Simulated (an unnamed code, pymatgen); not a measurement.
# CsV₄: calculated diffraction lines

```cif
data_sample
_cell_length_a 3.59342
_cell_length_b 3.59342
_cell_length_c 17.05779
_cell_angle_alpha 90.0000
_cell_angle_beta 90.0000
_cell_angle_gamma 90.0000
_space_group_name_H-M_alt 'I4/mmm'
_space_group_IT_number 139
loop_
_space_group_symop_operation_xyz
  'x,y,z'
  '-x,-y,-z'
  '-y,x,z'
  'y,-x,-z'
  '-x,-y,z'
  'x,y,-z'
  'y,-x,z'
  '-y,x,-z'
  'x,-y,-z'
  '-x,y,z'
  '-y,-x,-z'
  'y,x,z'
  '-x,y,-z'
  'x,-y,z'
  'y,x,-z'
  '-y,-x,z'
  'x+1/2,y+1/2,z+1/2'
  '-x+1/2,-y+1/2,-z+1/2'
  '-y+1/2,x+1/2,z+1/2'
  'y+1/2,-x+1/2,-z+1/2'
  '-x+1/2,-y+1/2,z+1/2'
  'x+1/2,y+1/2,-z+1/2'
  'y+1/2,-x+1/2,z+1/2'
  '-y+1/2,x+1/2,-z+1/2'
  'x+1/2,-y+1/2,-z+1/2'
  '-x+1/2,y+1/2,z+1/2'
  '-y+1/2,-x+1/2,-z+1/2'
  'y+1/2,x+1/2,z+1/2'
  '-x+1/2,y+1/2,-z+1/2'
  'x+1/2,-y+1/2,z+1/2'
  'y+1/2,x+1/2,-z+1/2'
  '-y+1/2,-x+1/2,z+1/2'
loop_
_atom_site_label
_atom_site_type_symbol
_atom_site_fract_x
_atom_site_fract_y
_atom_site_fract_z
_atom_site_occupancy
  Cs1 Cs 0.000000 0.000000 0.000000 1
  V1 V 0.500000 0.000000 0.250000 1
  V2 V 0.500000 0.500000 0.15206 1
```

The structure is made up (other elements in a known structure type) and was relaxed with DFT (PBEsol) in that symmetry; it need not be stable.

Predict the lines for Mo Kα1 X-rays, λ = 0.7093 Å, 0° to 30° (lines of intensity 1 or more), with isotropic B of 0.69 Å² (Cs) and 0.9 Å² (V).

```tsv
2θ (°)	d (Å)	I	hkl
9.541	4.2644	26.2	004
11.577	3.5162	14.1	101
13.409	3.0376	100.0	103
14.332	2.8430	5.3	006
16.046	2.5409	10.1	110
16.483	2.4741	16.9	105
16.748	2.4352	40.8	112
18.701	2.1828	1.6	114
19.149	2.1322	11.2	008
21.579	1.8945	48.4	116
22.769	1.7967	22.3	200
24.427	1.6764	13.1	109
24.736	1.6558	7.6	204
25.081	1.6333	1.0	118
25.614	1.5999	3.5	211
26.516	1.5464	25.8	213
27.007	1.5188	3.4	206
28.239	1.4538	6.8	215
28.847	1.4238	6.1	1 0 11
28.895	1.4215	3.5	0 0 12
29.004	1.4162	3.4	1 1 10
29.917	1.3740	10.3	208
```

The strongest lines are 103 at 13.41°, 116 at 21.58° and 112 at 16.75°. Calculated with pymatgen: kinematic powder X-ray diffraction, neutral independent atoms without anomalous dispersion, Lorentz-polarisation factor of an unpolarised beam without monochromator.

Intensity goes as |F|² × multiplicity × Lorentz-polarisation factor, with F = Σ f exp(−B s²) × Σ exp 2πi(hx + ky + lz) over the elements, s = sin θ/λ (f in electrons):

| hkl | s (Å⁻¹) | Cs: f·T × phase sum | V: f·T × phase sum | abs F | m | LP | I |
| --- | --- | --- | --- | --- | --- | --- | --- |
| 103 | 0.165 | 45.42 × (2.00) | 17.74 × (3.85) | 159.1 | 8 | 143.8 | 100.0 |
| 118 | 0.306 | 35.33 × (2.00) | 12.71 × (-3.16) | 30.4 | 8 | 39.6 | 1.0 |
| 004 | 0.117 | 49.06 × (2.00) | 19.59 × (0.89) | 115.6 | 2 | 286.2 | 26.2 |

For 103, |F| is 68 % of what all atoms in phase would give; for 118 it is 18 %.

Measured cost of the runs behind these results (CsV4), all on 4 threads of Arm Neoverse V1, shared host:

| program | run | level | atoms | k-mesh | cutoff | wall time |
| --- | --- | --- | --- | --- | --- | --- |
| pymatgen | X-ray powder pattern | – | – | – | – | 1.4 s |
| unnamed code | cell relaxation | PBEsol, spin-polarised | 5 | 8×8×8 | 420 eV | 4.4 min |

[Logs are printed without paths, hosts, clocks, repeated set-up lines and the standing remarks that a program may print on its own settings, such as how far it seeks lower states.]

[A formula made up here can match a known compound.]
